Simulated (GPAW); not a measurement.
# YCu (Pm-3m): the Y L₃ absorption edge

What does one-electron theory with a core hole give for the Y L₃ edge of YCu (Pm-3m)?

Program: GPAW 26.7.0. Level of theory: X-ray absorption from dipole matrix elements to empty bands, plane-wave PAW LDA. Results are calculated unless marked as measured.

Report form: the programs' logs are mostly left out.

## 1. The structure

The structure is cubic, space group Pm-3m (No. 221). Conventional cell: a = 3.458 Å, b = 3.458 Å, c = 3.458 Å, α = 90.00°, β = 90.00°, γ = 90.00°. Nearest to Y lie 8 Cu at 2.99 Å. Cu has 8 Y at 2.99 Å nearest. Farther neighbours are not listed.

Structure file:

```cif
data_structure
_symmetry_space_group_name_H-M 'Pm-3m'
_symmetry_Int_Tables_number 221
_cell_length_a 3.4581
_cell_length_b 3.4581
_cell_length_c 3.4581
_cell_angle_alpha 90.000
_cell_angle_beta 90.000
_cell_angle_gamma 90.000
_cell_volume 41.35
loop_
_atom_site_label
_atom_site_type_symbol
_atom_site_symmetry_multiplicity
_atom_site_Wyckoff_symbol
_atom_site_fract_x
_atom_site_fract_y
_atom_site_fract_z
_atom_site_occupancy
Y1 Y 1 a 0.00000 0.00000 0.00000 1
Cu1 Cu 1 b 0.50000 0.50000 0.50000 1
```

## 2. The field without a hole

A plain self-consistent run shows whether there is a gap, which decides the set-up of the core-hole run.

scf.py reads:

```python
import numpy as np
from ase import Atoms
from ase.parallel import parprint, paropen
from gpaw import GPAW, PW, FermiDirac, Mixer, MixerDif, setup_paths
from gpaw.test import gen
setup_paths.insert(0, '.')
gen('Y', name='nch2p', xcname='LDA', corehole=(2, 1, 0), write_xml=True)
from gpaw.mpi import world
world.barrier()

atoms = Atoms('YCu',
    cell=[[3.45811539, 0, 0],
     [0, 3.45811539, 0],
     [0, 0, 3.45811539]],
    scaled_positions=[[0, 0, 0],
     [0.5, 0.5, 0.5]],
    pbc=True)
atoms.calc = calc = GPAW(legacy_gpaw=True, mode=PW(430), xc='LDA', setups={0: 'nch2p'},
    kpts={'size': (7, 7, 7), 'gamma': True}, occupations=FermiDirac(0.05),
    charge=0, mixer=Mixer(0.1, 5, 50), maxiter=150,
    convergence={'density': 0.0001}, txt='scf.txt')
energy = atoms.get_potential_energy() + calc.get_reference_energy()
ef = calc.get_fermi_level()
out = dict(energy=energy, fermi=ef, forces=atoms.get_forces().tolist())
parprint(f'all-electron energy {energy:.4f} eV, Fermi level {ef:.4f} eV')
ev = np.array([[calc.get_eigenvalues(k, s) for k in range(len(calc.get_ibz_k_points()))] for s in range(calc.get_number_of_spins())])
out['homo'], out['lumo'], out['counts'] = ev[ev < ef].max(), ev[ev > ef].min(), sorted(set((ev < ef).sum((0, 2)).tolist()))
out['filled'] = (ev[:, 0] < ef).sum(1).tolist()
import json
with paropen('out.json', 'w') as f:
    json.dump(out, f)
```

On the command line:

```sh
OMP_NUM_THREADS=1 mpirun -n 4 gpaw python scf.py
```

The job ended after 8.8 s (4 MPI ranks of Arm Neoverse N1, shared host; peak memory 0.16 GiB).

The mesh shows no gap, so the system is treated as a metal and the core electron is put at the Fermi level (neutral cell).

## 3. Spectrum without a core hole, Y atom 1

Without a hole the spectrum is the empty density of states of the right symmetry on the absorber, weighted by matrix elements. It needs only the small cell and serves as the baseline. The data set with a hole of occupation 0 only carries the core orbital.

The absorber has 8 Cu at 2.99 Å and 6 Y at 3.46 Å (cube and octahedron, as in bcc, site symmetry m-3m).

xas.py reads:

```python
import numpy as np
from ase import Atoms
from ase.parallel import parprint, paropen
from gpaw import GPAW, PW, FermiDirac, Mixer, MixerDif, setup_paths
from gpaw.test import gen
setup_paths.insert(0, '.')
gen('Y', name='nch2p', xcname='LDA', corehole=(2, 1, 0), write_xml=True)
from gpaw.mpi import world
world.barrier()

atoms = Atoms('YCu',
    cell=[[3.45811539, 0, 0],
     [0, 3.45811539, 0],
     [0, 0, 3.45811539]],
    scaled_positions=[[0, 0, 0],
     [0.5, 0.5, 0.5]],
    pbc=True)
atoms.calc = calc = GPAW(legacy_gpaw=True, mode=PW(430), xc='LDA', setups={0: 'nch2p'},
    kpts={'size': (10, 10, 10), 'gamma': True}, occupations=FermiDirac(0.1),
    charge=0, mixer=Mixer(0.1, 5, 50), maxiter=150,
    convergence={'density': 0.0001}, txt='scf.txt')
energy = atoms.get_potential_energy() + calc.get_reference_energy()
ef = calc.get_fermi_level()
out = dict(energy=energy, fermi=ef, forces=atoms.get_forces().tolist())
parprint(f'all-electron energy {energy:.4f} eV, Fermi level {ef:.4f} eV')
ev = np.array([[calc.get_eigenvalues(k, s) for k in range(len(calc.get_ibz_k_points()))] for s in range(calc.get_number_of_spins())])
out['homo'], out['lumo'], out['counts'] = ev[ev < ef].max(), ev[ev > ef].min(), sorted(set((ev < ef).sum((0, 2)).tolist()))
out['filled'] = (ev[:, 0] < ef).sum(1).tolist()

from ase.units import Ha
from gpaw.xas import dipole_matrix_elements
nb = int(calc.get_number_of_electrons() / 2) + 33
top = nb
nscf = calc.fixed_density(kpts={'size': (8, 8, 8), 'gamma': True},
    convergence={'eigenstates': 1.0}, txt='nscf.txt')
nscf.diagonalize_full_hamiltonian(nbands=nb)
cell = atoms.cell.array
ops = [cell.T @ U.T @ np.linalg.inv(cell.T) for U in nscf.wfs.kd.symmetry.op_scc]
E = np.arange(-25, 34, 0.1)
fwhm = np.interp(E, [4, 25], [1.5, 3.5])
Y, X, zero, highest = 0, 0, 1e9, 1e9
for spin in range(nscf.get_number_of_spins()):
    wfs = nscf.wfs
    A = dipole_matrix_elements(wfs.setups[0])
    eps = np.zeros((wfs.kd.nibzkpts, nb))
    d = np.zeros((3, A.shape[1], wfs.kd.nibzkpts, nb), complex)
    for kpt in wfs.kpt_u:
        if kpt.s == spin and 0 in kpt.P_ani:
            eps[kpt.k] = kpt.eps_n * Ha
            d[:, :, kpt.k] = (kpt.weight * wfs.nspins / 2) ** 0.5 * np.inner(A, kpt.P_ani[0])
    world.sum(eps)
    world.sum(d)
    T = np.einsum('amkn,bmkn->abkn', d, d.conj()).real
    T = sum(np.einsum('ai,ijkn,bj->abkn', R, T, R) for R in ops) / len(ops)
    empty = eps > ef
    zero, highest = min(zero, eps[empty].min()), min(highest, eps[:, top - 1].min())
    lines = [(eps, T, empty)] if spin == 0 else lines + [(eps, T, empty)]
for eps, T, empty in lines:
    f = np.einsum('aakn->akn', T).reshape(3, -1)
    x = eps.ravel() - zero
    w = np.interp(x, E, fwhm) / 2.35482
    g = np.exp(-0.5 * ((E[:, None] - x) / w) ** 2) / (w * (2 * np.pi) ** 0.5)
    Y = Y + (f * empty.ravel()) @ g.T
    X = X + (f * ~empty.ravel()) @ g.T
out.update(E=E.round(2).tolist(), xas=Y.tolist(), xes=X.tolist(), zero=zero, valid=highest - zero, nk=len(eps), nb=nb)
for i in range(0, len(E), 10):
    parprint(f'{E[i]:7.2f}', *(f'{v:10.3e}' for v in Y[:, i]))
import json
with paropen('out.json', 'w') as f:
    json.dump(out, f)
```

On the command line:

```sh
OMP_NUM_THREADS=1 mpirun -n 4 gpaw python xas.py
```

The job ended after 36 s (4 MPI ranks; peak memory 0.26 GiB).

The Y L₃ spectrum, Y atom 1, no core hole (energy from the lowest empty level; intensity scaled to a mean of 1 over the first 20 eV):

| E (eV) | intensity |
| --- | --- |
| -2.0 | 0.00 |
| -1.4 | 0.02 |
| -0.8 | 0.12 |
| -0.2 | 0.47 |
| 0.4 | 0.91 |
| 1.0 | 1.15 |
| 1.6 | 1.36 |
| 2.2 | 1.59 |
| 2.8 | 1.75 |
| 3.4 | 1.92 |
| 4.0 | 1.77 |
| 4.6 | 1.31 |
| 5.2 | 1.18 |
| 5.8 | 1.50 |
| 6.4 | 1.63 |
| 7.0 | 1.38 |
| 7.6 | 1.10 |
| 8.2 | 1.00 |
| 8.8 | 1.00 |
| 9.4 | 1.04 |
| 10.0 | 1.07 |
| 10.6 | 1.04 |
| 11.2 | 0.94 |
| 11.8 | 0.82 |
| 12.4 | 0.70 |
| 13.0 | 0.59 |
| 13.6 | 0.49 |
| 14.2 | 0.44 |
| 14.8 | 0.44 |
| 15.4 | 0.47 |
| 16.0 | 0.51 |
| 16.6 | 0.54 |
| 17.2 | 0.58 |
| 17.8 | 0.63 |
| 18.4 | 0.68 |
| 19.0 | 0.73 |
| 19.6 | 0.74 |
| 20.2 | 0.72 |
| 20.8 | 0.67 |
| 21.4 | 0.62 |
| 22.0 | 0.58 |
| 22.6 | 0.56 |
| 23.2 | 0.55 |
| 23.8 | 0.56 |
| 24.4 | 0.56 |
| 25.0 | 0.58 |
| 25.6 | 0.59 |
| 26.2 | 0.61 |
| 26.8 | 0.61 |
| 27.4 | 0.60 |
| 28.0 | 0.60 |
| 28.6 | 0.61 |
| 29.2 | 0.61 |
| 29.8 | 0.61 |
| 30.4 | 0.60 |
| 31.0 | 0.58 |
| 31.6 | 0.56 |

Main maxima below 30 eV (height): 3.6 eV (1.93), 6.2 eV (1.64), 10.0 eV (1.07), 19.6 eV (0.74) and 29.4 eV (0.61). At an L edge the dipole rule selects empty d (and weakly s) states on the absorber, and the strong line at the onset measures the empty part of its d band.

The same matrix elements for filled bands give the Y L₃ emission of Y atom 1 (ground-state approximation; energy from the lowest empty level, largest value 1):

| E (eV) | emission |
| --- | --- |
| -24.00 | 0.00 |
| -23.25 | 0.00 |
| -22.50 | 0.00 |
| -21.75 | 0.00 |
| -21.00 | 0.00 |
| -20.25 | 0.00 |
| -19.50 | 0.00 |
| -18.75 | 0.00 |
| -18.00 | 0.00 |
| -17.25 | 0.00 |
| -16.50 | 0.00 |
| -15.75 | 0.00 |
| -15.00 | 0.00 |
| -14.25 | 0.00 |
| -13.50 | 0.00 |
| -12.75 | 0.00 |
| -12.00 | 0.00 |
| -11.25 | 0.00 |
| -10.50 | 0.00 |
| -9.75 | 0.00 |
| -9.00 | 0.00 |
| -8.25 | 0.00 |
| -7.50 | 0.00 |
| -6.75 | 0.01 |
| -6.00 | 0.03 |
| -5.25 | 0.09 |
| -4.50 | 0.28 |
| -3.75 | 0.63 |
| -3.00 | 0.70 |
| -2.25 | 0.52 |
| -1.50 | 0.70 |
| -0.75 | 1.00 |
| 0.00 | 0.60 |
| 0.75 | 0.11 |
| 1.50 | 0.01 |
| 2.25 | 0.00 |
| 3.00 | 0.00 |

Emission maxima: -3.2 eV (0.73) and -0.8 eV (1.00).

## 4. Supercell without a hole, the energy reference

The photon energy needs a difference of total energies, so the cell and mesh of the coming hole run are first run without a hole.

Changes to scf.py since step 2:

```diff
@@ -10,11 +10,25 @@
 
-atoms = Atoms('YCu',
-    cell=[[3.45811539, 0, 0],
-     [0, 3.45811539, 0],
-     [0, 0, 3.45811539]],
+atoms = Atoms('Y8Cu8',
+    cell=[[6.91623078, 0, 0],
+     [0, 6.91623078, 0],
+     [0, 0, 6.91623078]],
     scaled_positions=[[0, 0, 0],
-     [0.5, 0.5, 0.5]],
+     [0, 0, 0.5],
+     [0, 0.5, 0],
+     [0.5, 0, 0],
+     [0, 0.5, 0.5],
+     [0.5, 0, 0.5],
+     [0.5, 0.5, 0],
+     [0.5, 0.5, 0.5],
+     [0.25, 0.25, 0.25],
+     [0.25, 0.25, 0.75],
+     [0.25, 0.75, 0.25],
+     [0.75, 0.25, 0.25],
+     [0.25, 0.75, 0.75],
+     [0.75, 0.25, 0.75],
+     [0.75, 0.75, 0.25],
+     [0.75, 0.75, 0.75]],
     pbc=True)
 atoms.calc = calc = GPAW(legacy_gpaw=True, mode=PW(430), xc='LDA', setups={0: 'nch2p'},
-    kpts={'size': (7, 7, 7), 'gamma': True}, occupations=FermiDirac(0.05),
+    kpts={'size': (4, 4, 4), 'gamma': True}, occupations=FermiDirac(0.1),
     charge=0, mixer=Mixer(0.1, 5, 50), maxiter=150,
```

On the command line:

```sh
OMP_NUM_THREADS=1 mpirun -n 4 gpaw python scf.py
```

It took 2.3 min on 4 MPI ranks; peak memory 0.31 GiB.

Reference energy: -1095593.967 eV with the cores included.

## 5. Spectrum with XCH, Y atom 1

The holes are 6.9 Å apart. In GPAW the data set carries the hole's charge, so charge=0 means a charged cell and charge=-1 a neutral one. The excited electron is kept in the cell, where it fills the lowest empty states and screens the hole. After the field has converged, empty bands are computed with the density fixed and the dipole matrix elements are summed.

Changes to xas.py since step 3:

```diff
@@ -6,3 +6,3 @@
 setup_paths.insert(0, '.')
-gen('Y', name='nch2p', xcname='LDA', corehole=(2, 1, 0), write_xml=True)
+gen('Y', name='fch2p', xcname='LDA', corehole=(2, 1, 1), write_xml=True)
 from gpaw.mpi import world
@@ -10,12 +10,26 @@
 
-atoms = Atoms('YCu',
-    cell=[[3.45811539, 0, 0],
-     [0, 3.45811539, 0],
-     [0, 0, 3.45811539]],
+atoms = Atoms('Y8Cu8',
+    cell=[[6.91623078, 0, 0],
+     [0, 6.91623078, 0],
+     [0, 0, 6.91623078]],
     scaled_positions=[[0, 0, 0],
-     [0.5, 0.5, 0.5]],
+     [0, 0, 0.5],
+     [0, 0.5, 0],
+     [0.5, 0, 0],
+     [0, 0.5, 0.5],
+     [0.5, 0, 0.5],
+     [0.5, 0.5, 0],
+     [0.5, 0.5, 0.5],
+     [0.25, 0.25, 0.25],
+     [0.25, 0.25, 0.75],
+     [0.25, 0.75, 0.25],
+     [0.75, 0.25, 0.25],
+     [0.25, 0.75, 0.75],
+     [0.75, 0.25, 0.75],
+     [0.75, 0.75, 0.25],
+     [0.75, 0.75, 0.75]],
     pbc=True)
-atoms.calc = calc = GPAW(legacy_gpaw=True, mode=PW(430), xc='LDA', setups={0: 'nch2p'},
-    kpts={'size': (10, 10, 10), 'gamma': True}, occupations=FermiDirac(0.1),
-    charge=0, mixer=Mixer(0.1, 5, 50), maxiter=150,
+atoms.calc = calc = GPAW(legacy_gpaw=True, mode=PW(430), xc='LDA', setups={0: 'fch2p'},
+    kpts={'size': (4, 4, 4), 'gamma': True}, occupations=FermiDirac(0.1),
+    charge=-1, mixer=Mixer(0.1, 5, 50), maxiter=150,
     convergence={'density': 0.0001}, txt='scf.txt')
@@ -31,10 +45,9 @@
 from gpaw.xas import dipole_matrix_elements
-nb = int(calc.get_number_of_electrons() / 2) + 33
-top = nb
-nscf = calc.fixed_density(kpts={'size': (8, 8, 8), 'gamma': True},
-    convergence={'eigenstates': 1.0}, txt='nscf.txt')
-nscf.diagonalize_full_hamiltonian(nbands=nb)
+nb = int(calc.get_number_of_electrons() / 2) + 239
+top, nb = nb, nb + 8 + nb // 12
+nscf = calc.fixed_density(kpts={'size': (4, 4, 4), 'gamma': True}, nbands=nb,
+    convergence={'bands': top, 'eigenstates': 1e-5}, maxiter=60, txt='nscf.txt')
 cell = atoms.cell.array
 ops = [cell.T @ U.T @ np.linalg.inv(cell.T) for U in nscf.wfs.kd.symmetry.op_scc]
-E = np.arange(-25, 34, 0.1)
+E = np.arange(-6, 34, 0.1)
 fwhm = np.interp(E, [4, 25], [1.5, 3.5])
```

On the command line:

```sh
OMP_NUM_THREADS=1 mpirun -n 4 gpaw python xas.py
```

It took 11 min on 4 MPI ranks; peak memory 0.51 GiB.

The Y L₃ spectrum, Y atom 1, excited-electron core hole (neutral cell) (energy from the lowest empty level; intensity scaled to a mean of 1 over the first 20 eV):

| E (eV) | intensity |
| --- | --- |
| -2.0 | 0.00 |
| -1.5 | 0.05 |
| -1.0 | 0.24 |
| -0.5 | 0.80 |
| 0.0 | 1.55 |
| 0.5 | 2.08 |
| 1.0 | 2.42 |
| 1.5 | 2.66 |
| 2.0 | 2.58 |
| 2.5 | 2.23 |
| 3.0 | 1.92 |
| 3.5 | 1.61 |
| 4.0 | 1.27 |
| 4.5 | 1.15 |
| 5.0 | 1.29 |
| 5.5 | 1.39 |
| 6.0 | 1.27 |
| 6.5 | 1.05 |
| 7.0 | 0.88 |
| 7.5 | 0.79 |
| 8.0 | 0.76 |
| 8.5 | 0.80 |
| 9.0 | 0.85 |
| 9.5 | 0.88 |
| 10.0 | 0.85 |
| 10.5 | 0.76 |
| 11.0 | 0.66 |
| 11.5 | 0.58 |
| 12.0 | 0.53 |
| 12.5 | 0.48 |
| 13.0 | 0.43 |
| 13.5 | 0.39 |
| 14.0 | 0.38 |
| 14.5 | 0.39 |
| 15.0 | 0.42 |
| 15.5 | 0.45 |
| 16.0 | 0.48 |
| 16.5 | 0.51 |
| 17.0 | 0.54 |
| 17.5 | 0.57 |
| 18.0 | 0.61 |
| 18.5 | 0.65 |
| 19.0 | 0.67 |
| 19.5 | 0.66 |
| 20.0 | 0.64 |
| 20.5 | 0.60 |
| 21.0 | 0.56 |
| 21.5 | 0.53 |
| 22.0 | 0.51 |
| 22.5 | 0.51 |
| 23.0 | 0.51 |
| 23.5 | 0.51 |
| 24.0 | 0.52 |
| 24.5 | 0.53 |
| 25.0 | 0.54 |
| 25.5 | 0.54 |
| 26.0 | 0.55 |
| 26.5 | 0.55 |
| 27.0 | 0.55 |
| 27.5 | 0.55 |
| 28.0 | 0.56 |
| 28.5 | 0.56 |
| 29.0 | 0.56 |
| 29.5 | 0.55 |
| 30.0 | 0.54 |
| 30.5 | 0.53 |
| 31.0 | 0.52 |
| 31.5 | 0.52 |
| 32.0 | 0.52 |

Main maxima below 30 eV (height): 1.6 eV (2.68), 5.4 eV (1.39), 9.6 eV (0.88) and 19.2 eV (0.67). 

## 6. Spectrum with FCH, Y atom 1

The holes are 6.9 Å apart. In GPAW the data set carries the hole's charge, so charge=0 means a charged cell and charge=-1 a neutral one. The excited electron is left out and a uniform background balances the charge. After the field has converged, empty bands are computed with the density fixed and the dipole matrix elements are summed.

Changed against the first core-hole run: core hole to FCH.

Changes to xas.py since step 5:

```diff
@@ -33,3 +33,3 @@
     kpts={'size': (4, 4, 4), 'gamma': True}, occupations=FermiDirac(0.1),
-    charge=-1, mixer=Mixer(0.1, 5, 50), maxiter=150,
+    charge=0, mixer=Mixer(0.1, 5, 50), maxiter=150,
     convergence={'density': 0.0001}, txt='scf.txt')
```

It took 11 min on 4 MPI ranks; peak memory 0.52 GiB.

| E (eV) | first run | this run |
| --- | --- | --- |
| -2.0 | 0.00 | 0.00 |
| -1.0 | 0.24 | 0.26 |
| 0.0 | 1.55 | 1.66 |
| 1.0 | 2.42 | 2.47 |
| 2.0 | 2.58 | 2.61 |
| 3.0 | 1.92 | 1.90 |
| 4.0 | 1.27 | 1.28 |
| 5.0 | 1.29 | 1.26 |
| 6.0 | 1.27 | 1.25 |
| 7.0 | 0.88 | 0.87 |
| 8.0 | 0.76 | 0.75 |
| 9.0 | 0.85 | 0.83 |
| 10.0 | 0.85 | 0.85 |
| 11.0 | 0.66 | 0.66 |
| 12.0 | 0.53 | 0.52 |
| 13.0 | 0.43 | 0.43 |
| 14.0 | 0.38 | 0.37 |
| 15.0 | 0.42 | 0.42 |
| 16.0 | 0.48 | 0.48 |
| 17.0 | 0.54 | 0.53 |
| 18.0 | 0.61 | 0.61 |
| 19.0 | 0.67 | 0.66 |
| 20.0 | 0.64 | 0.64 |
| 21.0 | 0.56 | 0.56 |
| 22.0 | 0.51 | 0.51 |
| 23.0 | 0.51 | 0.51 |
| 24.0 | 0.52 | 0.52 |
| 25.0 | 0.54 | 0.53 |
| 26.0 | 0.55 | 0.55 |
| 27.0 | 0.55 | 0.55 |
| 28.0 | 0.56 | 0.55 |
| 29.0 | 0.56 | 0.56 |
| 30.0 | 0.54 | 0.54 |
| 31.0 | 0.52 | 0.52 |
| 32.0 | 0.52 | 0.52 |

The scaled spectrum changes by 2 % r.m.s. The highest intensity below 24 eV stays at 1.6 eV.

The photon energy of the zero moves by -0.04 eV.

## 7. Reference energy of the supercell

The cell and mesh change for the next run, so it gets a reference energy of its own.

Changes to scf.py since step 4:

```diff
@@ -10,25 +10,13 @@
 
-atoms = Atoms('Y8Cu8',
-    cell=[[6.91623078, 0, 0],
-     [0, 6.91623078, 0],
-     [0, 0, 6.91623078]],
+atoms = Atoms('Y2Cu2',
+    cell=[[3.45811539, 0, 3.45811539],
+     [0, 3.45811539, 3.45811539],
+     [0, -3.45811539, 3.45811539]],
     scaled_positions=[[0, 0, 0],
-     [0, 0, 0.5],
-     [0, 0.5, 0],
-     [0.5, 0, 0],
      [0, 0.5, 0.5],
-     [0.5, 0, 0.5],
-     [0.5, 0.5, 0],
-     [0.5, 0.5, 0.5],
-     [0.25, 0.25, 0.25],
-     [0.25, 0.25, 0.75],
-     [0.25, 0.75, 0.25],
-     [0.75, 0.25, 0.25],
-     [0.25, 0.75, 0.75],
-     [0.75, 0.25, 0.75],
-     [0.75, 0.75, 0.25],
-     [0.75, 0.75, 0.75]],
+     [0.5, 0.25, 0.75],
+     [0.5, 0.75, 0.25]],
     pbc=True)
 atoms.calc = calc = GPAW(legacy_gpaw=True, mode=PW(430), xc='LDA', setups={0: 'nch2p'},
-    kpts={'size': (4, 4, 4), 'gamma': True}, occupations=FermiDirac(0.1),
+    kpts={'size': (7, 7, 7), 'gamma': True}, occupations=FermiDirac(0.1),
     charge=0, mixer=Mixer(0.1, 5, 50), maxiter=150,
```

On the command line:

```sh
OMP_NUM_THREADS=1 mpirun -n 4 gpaw python scf.py
```

Elapsed: 16 s, on 4 MPI ranks; peak memory 0.2 GiB.

Reference energy: -273898.486 eV with the cores included.

## 8. Spectrum with XCH, Y atom 1

A smaller cell brings the holes closer; here they are 4.9 Å apart.

Changed against the first core-hole run: supercell atoms from 16 to 4; the field's mesh follows (4×4×4 to 7×7×7).

Changes to xas.py since step 6:

```diff
@@ -10,26 +10,14 @@
 
-atoms = Atoms('Y8Cu8',
-    cell=[[6.91623078, 0, 0],
-     [0, 6.91623078, 0],
-     [0, 0, 6.91623078]],
+atoms = Atoms('Y2Cu2',
+    cell=[[3.45811539, 0, 3.45811539],
+     [0, 3.45811539, 3.45811539],
+     [0, -3.45811539, 3.45811539]],
     scaled_positions=[[0, 0, 0],
-     [0, 0, 0.5],
-     [0, 0.5, 0],
-     [0.5, 0, 0],
      [0, 0.5, 0.5],
-     [0.5, 0, 0.5],
-     [0.5, 0.5, 0],
-     [0.5, 0.5, 0.5],
-     [0.25, 0.25, 0.25],
-     [0.25, 0.25, 0.75],
-     [0.25, 0.75, 0.25],
-     [0.75, 0.25, 0.25],
-     [0.25, 0.75, 0.75],
-     [0.75, 0.25, 0.75],
-     [0.75, 0.75, 0.25],
-     [0.75, 0.75, 0.75]],
+     [0.5, 0.25, 0.75],
+     [0.5, 0.75, 0.25]],
     pbc=True)
 atoms.calc = calc = GPAW(legacy_gpaw=True, mode=PW(430), xc='LDA', setups={0: 'fch2p'},
-    kpts={'size': (4, 4, 4), 'gamma': True}, occupations=FermiDirac(0.1),
-    charge=0, mixer=Mixer(0.1, 5, 50), maxiter=150,
+    kpts={'size': (7, 7, 7), 'gamma': True}, occupations=FermiDirac(0.1),
+    charge=-1, mixer=Mixer(0.1, 5, 50), maxiter=150,
     convergence={'density': 0.0001}, txt='scf.txt')
@@ -45,5 +33,5 @@
 from gpaw.xas import dipole_matrix_elements
-nb = int(calc.get_number_of_electrons() / 2) + 239
+nb = int(calc.get_number_of_electrons() / 2) + 62
 top, nb = nb, nb + 8 + nb // 12
-nscf = calc.fixed_density(kpts={'size': (4, 4, 4), 'gamma': True}, nbands=nb,
+nscf = calc.fixed_density(kpts={'size': (8, 8, 8), 'gamma': True}, nbands=nb,
     convergence={'bands': top, 'eigenstates': 1e-5}, maxiter=60, txt='nscf.txt')
```

On the command line:

```sh
OMP_NUM_THREADS=1 mpirun -n 4 gpaw python xas.py
```

Wall time 61 s (4 MPI ranks); peak memory 0.27 GiB.

| E (eV) | first run | this run |
| --- | --- | --- |
| -2.0 | 0.00 | 0.00 |
| -1.0 | 0.24 | 0.23 |
| 0.0 | 1.55 | 1.57 |
| 1.0 | 2.42 | 2.75 |
| 2.0 | 2.58 | 2.13 |
| 3.0 | 1.92 | 1.86 |
| 4.0 | 1.27 | 1.30 |
| 5.0 | 1.29 | 1.42 |
| 6.0 | 1.27 | 1.40 |
| 7.0 | 0.88 | 0.85 |
| 8.0 | 0.76 | 0.68 |
| 9.0 | 0.85 | 0.76 |
| 10.0 | 0.85 | 0.84 |
| 11.0 | 0.66 | 0.69 |
| 12.0 | 0.53 | 0.54 |
| 13.0 | 0.43 | 0.45 |
| 14.0 | 0.38 | 0.38 |
| 15.0 | 0.42 | 0.41 |
| 16.0 | 0.48 | 0.48 |
| 17.0 | 0.54 | 0.54 |
| 18.0 | 0.61 | 0.62 |
| 19.0 | 0.67 | 0.67 |
| 20.0 | 0.64 | 0.62 |
| 21.0 | 0.56 | 0.54 |
| 22.0 | 0.51 | 0.50 |
| 23.0 | 0.51 | 0.50 |
| 24.0 | 0.52 | 0.52 |
| 25.0 | 0.54 | 0.55 |
| 26.0 | 0.55 | 0.55 |
| 27.0 | 0.55 | 0.55 |
| 28.0 | 0.56 | 0.57 |
| 29.0 | 0.56 | 0.58 |
| 30.0 | 0.54 | 0.56 |
| 31.0 | 0.52 | 0.52 |
| 32.0 | 0.52 | 0.51 |

Against the first run the r.m.s. difference is 10 %. The highest intensity below 24 eV goes from 1.6 eV (2.68) to 1.2 eV (2.77).

The photon energy of the zero moves by -0.01 eV.

(Part 1 of 2 ends here.)

[Logs are printed without paths, hosts, clocks, repeated set-up lines and the standing remarks that a program may print on its own settings, such as how far it seeks lower states.]

[Hosts, paths, dates, database ids (printed as entryN), source tags and the programs' standing remarks are cut or masked in the printed files.]

[Lists of maxima count a maximum above −3 eV only where it reaches 4 % of the highest in the window and stands out from its surroundings by 2 % of it (1.5 % where it reaches 55 %); shoulders and weaker maxima are passed over, and of the rest the first, up to two pre-edge ones and the few strongest are named.]
